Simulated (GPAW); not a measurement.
## wurtzite (AlN)₁₋ₓ(ScN)ₓ at x = 0: the N K absorption edge

Aim: the N K edge in wurtzite (AlN)₁₋ₓ(ScN)ₓ at x = 0, one member of a composition series.

Calculated with GPAW 26.7.0; X-ray absorption from dipole matrix elements to empty bands, plane-wave PAW LDA.

Most raw output is cut from this account.

## 1. The starting structure

The structure is hexagonal, space group P6_3mc (No. 186). The conventional cell has a = 3.112 Å, b = 3.112 Å, c = 4.982 Å, α = 90.00°, β = 90.00°, γ = 120.00°. Nearest to Al lie 4 N at 1.89 Å. Nearest to N lie 4 Al at 1.89 Å. 16-atom wurtzite cell, 0 of 8 Al sites taken by Sc at random, lattice constants typed for the ends and interpolated (Vegard). Farther neighbours and most contacts between anions are not listed.

Structure file:

```cif
data_structure
_symmetry_space_group_name_H-M 'P 1'
_symmetry_Int_Tables_number 1
_cell_length_a 6.2240
_cell_length_b 5.3901
_cell_length_c 4.9820
_cell_angle_alpha 90.000
_cell_angle_beta 90.000
_cell_angle_gamma 90.000
_cell_volume 167.14
loop_
_atom_site_label
_atom_site_type_symbol
_atom_site_fract_x
_atom_site_fract_y
_atom_site_fract_z
_atom_site_occupancy
Al1 Al 0.00000 0.00000 0.00000 1
N2 N 0.00000 0.33333 0.11994 1
Al3 Al 0.00000 0.33333 0.50000 1
N4 N 0.00000 0.00000 0.61994 1
Al5 Al 0.25000 0.50000 0.00000 1
N6 N 0.25000 0.83333 0.11994 1
Al7 Al 0.25000 0.83333 0.50000 1
N8 N 0.25000 0.50000 0.61994 1
Al9 Al 0.50000 0.00000 0.00000 1
N10 N 0.50000 0.33333 0.11994 1
Al11 Al 0.50000 0.33333 0.50000 1
N12 N 0.50000 0.00000 0.61994 1
Al13 Al 0.75000 0.50000 0.00000 1
N14 N 0.75000 0.83333 0.11994 1
Al15 Al 0.75000 0.83333 0.50000 1
N16 N 0.75000 0.50000 0.61994 1
```

## 2. Relaxation

The cell was built by hand, so its atoms are relaxed first: near-edge features follow bond lengths closely.

Input file relax.py:

```python
import numpy as np
from ase import Atoms
from ase.parallel import parprint, paropen
from gpaw import GPAW, PW, FermiDirac, Mixer, MixerDif, setup_paths
from ase.optimize import BFGS

atoms = Atoms('AlNAlNAlNAlNAlNAlNAlNAlN',
    cell=[[6.224, 0, 0],
     [0, 5.390142, 0],
     [0, 0, 4.982]],
    scaled_positions=[[0, 0, 0],
     [0, 0.333333, 0.119938],
     [0, 0.333333, 0.5],
     [0, 0, 0.619938],
     [0.25, 0.5, 0],
     [0.25, 0.833333, 0.119938],
     [0.25, 0.833333, 0.5],
     [0.25, 0.5, 0.619938],
     [0.5, 0, 0],
     [0.5, 0.333333, 0.119938],
     [0.5, 0.333333, 0.5],
     [0.5, 0, 0.619938],
     [0.75, 0.5, 0],
     [0.75, 0.833333, 0.119938],
     [0.75, 0.833333, 0.5],
     [0.75, 0.5, 0.619938]],
    pbc=True)
atoms.calc = GPAW(legacy_gpaw=True, mode=PW(500, force_complex_dtype=True), xc='LDA', setups={},
    kpts={'size': (3, 3, 4), 'gamma': True}, occupations=FermiDirac(0.08),
    charge=0, mixer=Mixer(0.1, 5, 50), maxiter=150,
    convergence={'density': 0.0001, 'eigenstates': 1e-6}, txt='relax.txt')
steps = []
opt = BFGS(atoms, logfile='-')
opt.attach(lambda: steps.append([atoms.get_potential_energy(), float(np.linalg.norm(atoms.get_forces(), axis=1).max())]))
done = opt.run(fmax=0.05, steps=30)
out = dict(done=bool(done), steps=steps, frac=atoms.get_scaled_positions().tolist())
import json
with paropen('out.json', 'w') as f:
    json.dump(out, f)
```

Launch:

```bash
$ OMP_NUM_THREADS=1 mpirun -n 4 gpaw python relax.py
```

Elapsed: 34 s, on 4 MPI ranks of Arm Neoverse V1, shared host; peak memory 0.27 GiB.

In 2 steps the energy fell by 4 meV (energies extrapolated to zero smearing) and the largest force to 0.016 eV/Å. No atom moved by more than 0.005 Å.

## 3. The field without a hole

A plain self-consistent run shows whether there is a gap, which decides the set-up of the core-hole run.

Input file scf.py:

```python
import numpy as np
from ase import Atoms
from ase.parallel import parprint, paropen
from gpaw import GPAW, PW, FermiDirac, Mixer, MixerDif, setup_paths
from gpaw.test import gen
setup_paths.insert(0, '.')
gen('N', name='nch1s', xcname='LDA', corehole=(1, 0, 0), write_xml=True)
from gpaw.mpi import world
world.barrier()

atoms = Atoms('AlNAlNAlNAlNAlNAlNAlNAlN',
    cell=[[6.224, 0, 0],
     [0, 5.390142, 0],
     [0, 0, 4.982]],
    scaled_positions=[[0, 0.9999632, 0.0009048],
     [0, 0.3331413, 0.118979],
     [0, 0.3333323, 0.5008833],
     [0, 0.9999946, 0.6190664],
     [0.249999, 0.4999673, 0.0009026],
     [0.250012, 0.8331349, 0.1189792],
     [0.2499991, 0.8333282, 0.5008819],
     [0.2500119, 0.4999973, 0.6190686],
     [0.5, 0.9999691, 0.0009008],
     [0.5, 0.333138, 0.1189803],
     [0.5, 0.3333264, 0.5008793],
     [0.5, 0.9999981, 0.6190675],
     [0.750001, 0.4999673, 0.0009026],
     [0.749988, 0.8331349, 0.1189792],
     [0.7500009, 0.8333282, 0.5008819],
     [0.7499881, 0.4999973, 0.6190686]],
    pbc=True)
atoms.calc = calc = GPAW(legacy_gpaw=True, mode=PW(500, force_complex_dtype=True), xc='LDA', setups={1: 'nch1s'},
    kpts={'size': (4, 5, 5), 'gamma': True}, occupations=FermiDirac(0.05),
    charge=0, mixer=Mixer(0.1, 5, 50), maxiter=150,
    convergence={'density': 0.0001, 'eigenstates': 1e-6}, txt='scf.txt')
energy = atoms.get_potential_energy() + calc.get_reference_energy()
ef = calc.get_fermi_level()
out = dict(energy=energy, fermi=ef, forces=atoms.get_forces().tolist())
parprint(f'all-electron energy {energy:.4f} eV, Fermi level {ef:.4f} eV')
ev = np.array([[calc.get_eigenvalues(k, s) for k in range(len(calc.get_ibz_k_points()))] for s in range(calc.get_number_of_spins())])
out['homo'], out['lumo'], out['counts'] = ev[ev < ef].max(), ev[ev > ef].min(), sorted(set((ev < ef).sum((0, 2)).tolist()))
out['filled'] = (ev[:, 0] < ef).sum(1).tolist()
import json
with paropen('out.json', 'w') as f:
    json.dump(out, f)
```

Launch:

```bash
$ OMP_NUM_THREADS=1 mpirun -n 4 gpaw python scf.py
```

The job ended after 44 s (4 MPI ranks; peak memory 0.29 GiB).

The mesh shows a gap of 4.16 eV. The excited electron is kept all the same, so that all members of the series, with or without a gap, are treated alike.

## 4. Cell without a hole, the energy reference

The photon energy needs a difference of total energies, so the cell and mesh of the coming hole run are first run without a hole.

Changes to scf.py since step 3:

```diff
@@ -32,3 +32,3 @@
 atoms.calc = calc = GPAW(legacy_gpaw=True, mode=PW(500, force_complex_dtype=True), xc='LDA', setups={1: 'nch1s'},
-    kpts={'size': (4, 5, 5), 'gamma': True}, occupations=FermiDirac(0.05),
+    kpts={'size': (3, 3, 3), 'gamma': True}, occupations=FermiDirac(0.02),
     charge=0, mixer=Mixer(0.1, 5, 50), maxiter=150,
```

It took 15 s on 4 MPI ranks; peak memory 0.23 GiB.

Reference energy: -64520.709 eV with the cores included.

## 5. Spectrum with XCH, N atom 2

The holes are 5.0 Å apart. In GPAW the data set carries the hole's charge, so charge=0 means a charged cell and charge=-1 a neutral one. The excited electron is kept in the cell, where it fills the lowest empty states and screens the hole. After the field has converged, empty bands are computed with the density fixed and the dipole matrix elements are summed.

The absorber has 3 Al at 1.89 Å and 1 Al at 1.90 Å (tetrahedral).

Input file xas.py:

```python
import numpy as np
from ase import Atoms
from ase.parallel import parprint, paropen
from gpaw import GPAW, PW, FermiDirac, Mixer, MixerDif, setup_paths
from gpaw.test import gen
setup_paths.insert(0, '.')
gen('N', name='fch1s', xcname='LDA', corehole=(1, 0, 1), write_xml=True)
from gpaw.mpi import world
world.barrier()

atoms = Atoms('AlNAlNAlNAlNAlNAlNAlNAlN',
    cell=[[6.224, 0, 0],
     [0, 5.390142, 0],
     [0, 0, 4.982]],
    scaled_positions=[[0, 0.9999632, 0.0009048],
     [0, 0.3331413, 0.118979],
     [0, 0.3333323, 0.5008833],
     [0, 0.9999946, 0.6190664],
     [0.249999, 0.4999673, 0.0009026],
     [0.250012, 0.8331349, 0.1189792],
     [0.2499991, 0.8333282, 0.5008819],
     [0.2500119, 0.4999973, 0.6190686],
     [0.5, 0.9999691, 0.0009008],
     [0.5, 0.333138, 0.1189803],
     [0.5, 0.3333264, 0.5008793],
     [0.5, 0.9999981, 0.6190675],
     [0.750001, 0.4999673, 0.0009026],
     [0.749988, 0.8331349, 0.1189792],
     [0.7500009, 0.8333282, 0.5008819],
     [0.7499881, 0.4999973, 0.6190686]],
    pbc=True)
atoms.calc = calc = GPAW(legacy_gpaw=True, mode=PW(500, force_complex_dtype=True), xc='LDA', setups={1: 'fch1s'},
    kpts={'size': (3, 3, 3), 'gamma': True}, occupations=FermiDirac(0.04),
    charge=-1, mixer=Mixer(0.1, 5, 50), maxiter=150,
    convergence={'density': 0.0001, 'eigenstates': 1e-6}, txt='scf.txt')
energy = atoms.get_potential_energy() + calc.get_reference_energy()
ef = calc.get_fermi_level()
out = dict(energy=energy, fermi=ef, forces=atoms.get_forces().tolist())
parprint(f'all-electron energy {energy:.4f} eV, Fermi level {ef:.4f} eV')
ev = np.array([[calc.get_eigenvalues(k, s) for k in range(len(calc.get_ibz_k_points()))] for s in range(calc.get_number_of_spins())])
out['homo'], out['lumo'], out['counts'] = ev[ev < ef].max(), ev[ev > ef].min(), sorted(set((ev < ef).sum((0, 2)).tolist()))
out['filled'] = (ev[:, 0] < ef).sum(1).tolist()

from ase.units import Ha
from gpaw.xas import dipole_matrix_elements
nb = int(calc.get_number_of_electrons() / 2) + 87
top, nb = nb, nb + 8 + nb // 12
nscf = calc.fixed_density(kpts={'size': (4, 4, 4), 'gamma': True}, nbands=nb,
    convergence={'bands': top, 'eigenstates': 5e-3}, maxiter=60, txt='nscf.txt')
cell = atoms.cell.array
ops = [cell.T @ U.T @ np.linalg.inv(cell.T) for U in nscf.wfs.kd.symmetry.op_scc]
filled = [32]  # bands filled in the ground state, by spin
E = np.arange(-6, 30, 0.1)
fwhm = np.interp(E, [4, 25], [0.9, 3.5])
Y, X, zero, highest = 0, 0, 1e9, 1e9
for spin in range(nscf.get_number_of_spins()):
    wfs = nscf.wfs
    mine = wfs.bd.get_slice()  # this rank's bands
    A = dipole_matrix_elements(wfs.setups[1])
    eps = np.zeros((wfs.kd.nibzkpts, nb))
    d = np.zeros((3, A.shape[1], wfs.kd.nibzkpts, nb), complex)
    for kpt in wfs.kpt_u:
        if kpt.s == spin and 1 in kpt.P_ani:
            eps[kpt.k, mine] = kpt.eps_n * Ha
            d[:, :, kpt.k, mine] = (kpt.weight * wfs.nspins / 2) ** 0.5 * np.inner(A, kpt.P_ani[1])
    world.sum(eps)
    world.sum(d)
    T = np.einsum('amkn,bmkn->abkn', d, d.conj()).real
    T = sum(np.einsum('ai,ijkn,bj->abkn', R, T, R) for R in ops) / len(ops)
    empty = np.ones_like(eps, bool) & (np.arange(nb) >= filled[spin])
    zero, highest = min(zero, eps[empty].min()), min(highest, eps[:, top - 1].min())
    lines = [(eps, T, empty)] if spin == 0 else lines + [(eps, T, empty)]
for eps, T, empty in lines:
    f = np.einsum('aakn->akn', T).reshape(3, -1)
    x = eps.ravel() - zero
    w = np.interp(x, E, fwhm) / 2.35482
    g = np.exp(-0.5 * ((E[:, None] - x) / w) ** 2) / (w * (2 * np.pi) ** 0.5)
    Y = Y + (f * empty.ravel()) @ g.T
    X = X + (f * ~empty.ravel()) @ g.T
out.update(E=E.round(2).tolist(), xas=Y.tolist(), xes=X.tolist(), zero=zero, valid=highest - zero, nk=len(eps), nb=nb)
for i in range(0, len(E), 10):
    parprint(f'{E[i]:7.2f}', *(f'{v:10.3e}' for v in Y[:, i]))
import json
with paropen('out.json', 'w') as f:
    json.dump(out, f)
```

Launch:

```bash
$ OMP_NUM_THREADS=1 mpirun -n 4 gpaw python xas.py
```

Run time: 1.7 min. Hardware: 4 MPI ranks; peak memory 0.37 GiB.

The N K spectrum, N atom 2, excited-electron core hole (neutral cell) (energy from the bottom of the conduction band, which holds the excited electron; intensity scaled to a mean of 1 over the first 20 eV; polarised curves are means over the symmetry-equivalent atoms):

```tsv
E (eV)	isotropic	ε ⊥ c	ε ∥ c
-2.0	0.00	0.00	0.00
-1.0	0.00	0.00	0.00
0.0	0.01	0.01	0.00
1.0	0.29	0.27	0.33
2.0	1.76	1.73	1.81
3.0	1.55	1.47	1.72
4.0	1.55	1.78	1.10
5.0	2.27	2.41	1.99
6.0	1.55	1.49	1.69
7.0	2.09	1.84	2.58
8.0	1.33	1.25	1.48
9.0	0.68	0.81	0.42
10.0	0.60	0.73	0.35
11.0	0.68	0.71	0.62
12.0	0.53	0.48	0.65
13.0	0.37	0.33	0.46
14.0	0.43	0.41	0.46
15.0	0.49	0.49	0.49
16.0	0.53	0.50	0.58
17.0	0.70	0.66	0.78
18.0	0.93	0.93	0.93
19.0	1.06	1.11	0.97
20.0	1.12	1.19	0.99
21.0	1.14	1.21	1.00
22.0	1.06	1.09	1.01
23.0	0.89	0.86	0.96
```

Main maxima below 23 eV (height): 2.3 eV (1.89), 4.8 eV (2.32), 7.0 eV (2.09), 10.9 eV (0.68) and 20.8 eV (1.14). A K edge sees empty p states on the absorber.

The total-energy difference is 403.58 eV. One term is added: -7.76 eV, since the hole is spin-paired here and a spin-polarised one costs that much less in the free atom (computed apart). The photon energy is then 395.82 eV. The functional leaves an error in such absolute values: in the free atom LDA prices this hole 3.5 eV below PBE (computed apart), and PBE is itself good to a few eV.

## 6. Reference energy of the cell

The absorbing element, whose data set is made anew, changes for the next run, so it gets a reference energy of its own.

Changes to scf.py since step 4:

```diff
@@ -6,3 +6,3 @@
 setup_paths.insert(0, '.')
-gen('N', name='nch1s', xcname='LDA', corehole=(1, 0, 0), write_xml=True)
+gen('Al', name='nch1s', xcname='LDA', corehole=(1, 0, 0), write_xml=True)
 from gpaw.mpi import world
@@ -31,3 +31,3 @@
     pbc=True)
-atoms.calc = calc = GPAW(legacy_gpaw=True, mode=PW(500, force_complex_dtype=True), xc='LDA', setups={1: 'nch1s'},
+atoms.calc = calc = GPAW(legacy_gpaw=True, mode=PW(500, force_complex_dtype=True), xc='LDA', setups={0: 'nch1s'},
     kpts={'size': (3, 3, 3), 'gamma': True}, occupations=FermiDirac(0.02),
```

Launch:

```bash
$ OMP_NUM_THREADS=1 mpirun -n 4 gpaw python scf.py
```

The job ended after 15 s (4 MPI ranks; peak memory 0.23 GiB).

Reference energy: -64520.709 eV with the cores included.

## 7. Spectrum with XCH, Al atom 1

The holes are 5.0 Å apart. The excited electron is kept in the cell, where it fills the lowest empty states and screens the hole. After the field has converged, empty bands are computed with the density fixed and the dipole matrix elements are summed.

The absorber has 3 N at 1.89 Å and 1 N at 1.90 Å (tetrahedral).

Changes to xas.py since step 5:

```diff
@@ -6,3 +6,3 @@
 setup_paths.insert(0, '.')
-gen('N', name='fch1s', xcname='LDA', corehole=(1, 0, 1), write_xml=True)
+gen('Al', name='fch1s', xcname='LDA', corehole=(1, 0, 1), write_xml=True)
 from gpaw.mpi import world
@@ -31,3 +31,3 @@
     pbc=True)
-atoms.calc = calc = GPAW(legacy_gpaw=True, mode=PW(500, force_complex_dtype=True), xc='LDA', setups={1: 'fch1s'},
+atoms.calc = calc = GPAW(legacy_gpaw=True, mode=PW(500, force_complex_dtype=True), xc='LDA', setups={0: 'fch1s'},
     kpts={'size': (3, 3, 3), 'gamma': True}, occupations=FermiDirac(0.04),
@@ -58,3 +58,3 @@
     mine = wfs.bd.get_slice()  # this rank's bands
-    A = dipole_matrix_elements(wfs.setups[1])
+    A = dipole_matrix_elements(wfs.setups[0])
     eps = np.zeros((wfs.kd.nibzkpts, nb))
@@ -62,5 +62,5 @@
     for kpt in wfs.kpt_u:
-        if kpt.s == spin and 1 in kpt.P_ani:
+        if kpt.s == spin and 0 in kpt.P_ani:
             eps[kpt.k, mine] = kpt.eps_n * Ha
-            d[:, :, kpt.k, mine] = (kpt.weight * wfs.nspins / 2) ** 0.5 * np.inner(A, kpt.P_ani[1])
+            d[:, :, kpt.k, mine] = (kpt.weight * wfs.nspins / 2) ** 0.5 * np.inner(A, kpt.P_ani[0])
     world.sum(eps)
```

Launch:

```bash
$ OMP_NUM_THREADS=1 mpirun -n 4 gpaw python xas.py
```

Wall time 1.7 min (4 MPI ranks); peak memory 0.38 GiB.

The Al K spectrum, Al atom 1, excited-electron core hole (neutral cell) (energy from the bottom of the conduction band, which holds the excited electron; intensity scaled to a mean of 1 over the first 20 eV; polarised curves are means over the symmetry-equivalent atoms):

```tsv
E (eV)	isotropic	ε ⊥ c	ε ∥ c
-2.00	0.00	0.00	0.00
-1.25	0.00	0.00	0.00
-0.50	0.00	0.00	0.00
0.25	0.10	0.08	0.14
1.00	0.97	0.92	1.07
1.75	1.62	1.66	1.56
2.50	0.93	0.82	1.15
3.25	0.57	0.44	0.83
4.00	0.81	0.54	1.34
4.75	1.21	0.97	1.68
5.50	1.51	1.45	1.62
6.25	2.21	2.75	1.15
7.00	2.14	2.80	0.81
7.75	1.20	1.42	0.77
8.50	0.92	0.89	1.00
9.25	0.98	0.79	1.36
10.00	1.06	0.87	1.43
10.75	1.01	0.84	1.34
11.50	0.82	0.68	1.09
12.25	0.59	0.52	0.73
13.00	0.51	0.48	0.58
13.75	0.57	0.54	0.63
14.50	0.61	0.58	0.67
15.25	0.65	0.62	0.71
16.00	0.77	0.74	0.81
16.75	0.96	0.97	0.94
17.50	1.10	1.18	0.96
18.25	1.10	1.23	0.85
19.00	0.98	1.10	0.72
19.75	0.80	0.89	0.62
20.50	0.65	0.70	0.55
21.25	0.53	0.55	0.48
22.00	0.45	0.46	0.42
22.75	0.41	0.41	0.41
23.50	0.42	0.40	0.47
```

Main maxima below 22 eV (height): 1.6 eV (1.66), 6.6 eV (2.39), 10.1 eV (1.06) and 17.9 eV (1.12). 

The total-energy difference is 1566.45 eV. One term is added: -13.88 eV, since the hole is spin-paired here and a spin-polarised one costs that much less in the free atom (computed apart). The photon energy is then 1552.57 eV. The tabulated edge of the element is 1559 eV. The functional leaves an error in such absolute values: in the free atom LDA prices this hole 7.2 eV below PBE (computed apart), and PBE is itself good to a few eV.

## 8. Results

| Property | Result |
| --- | --- |
| absorber and edge | N K, atom 2 of the ground-state input (counted from 1) |
| surroundings | 3 Al at 1.89 Å and 1 Al at 1.90 Å (tetrahedral) |
| highest intensity below 16 eV | 4.8 eV above the zero, height 2.32 |
| photon energy of the zero, with the added terms | 395.8 eV (raw 403.6 eV; LDA puts this hole about 4 eV below PBE, itself good to a few eV) |

What this shows: The N K edge of atom 2, with 3 Al at 1.89 Å and 1 Al at 1.90 Å (tetrahedral), has its highest intensity of the first 16 eV at 4.8 eV above the zero, near 401 eV in photon energy (LDA puts this hole about 4 eV below PBE, itself good to a few eV), 2.3 times the mean level of the first 20 eV (Gaussian full width 0.9 eV up to 4 eV, rising linearly to 3.5 eV at 25 eV). At the N K edge of atom 2 polarisation matters most near 4.5 eV, where the curves differ by 0.9 on this scale. The holes are only 5.0 Å apart, so the shape is probably not converged with cell size; no larger cell was run here. The mesh is coarse (0.32 Å⁻¹ between points), so small maxima may be mesh ripples. Lifetime broadening is put in by hand, and intensities beyond about 20 eV depend on it and on the partial waves.

[Logs are printed without paths, hosts, clocks, repeated set-up lines and the standing remarks that a program may print on its own settings, such as how far it seeks lower states.]

[Hosts, paths, dates, database ids (printed as entryN), source tags and the programs' standing remarks are cut or masked in the printed files.]

[Lists of maxima count a maximum above −3 eV only where it reaches 4 % of the highest in the window and stands out from its surroundings by 2 % of it (1.5 % where it reaches 55 %); shoulders and weaker maxima are passed over, and of the rest the first, up to two pre-edge ones and the few strongest are named.]
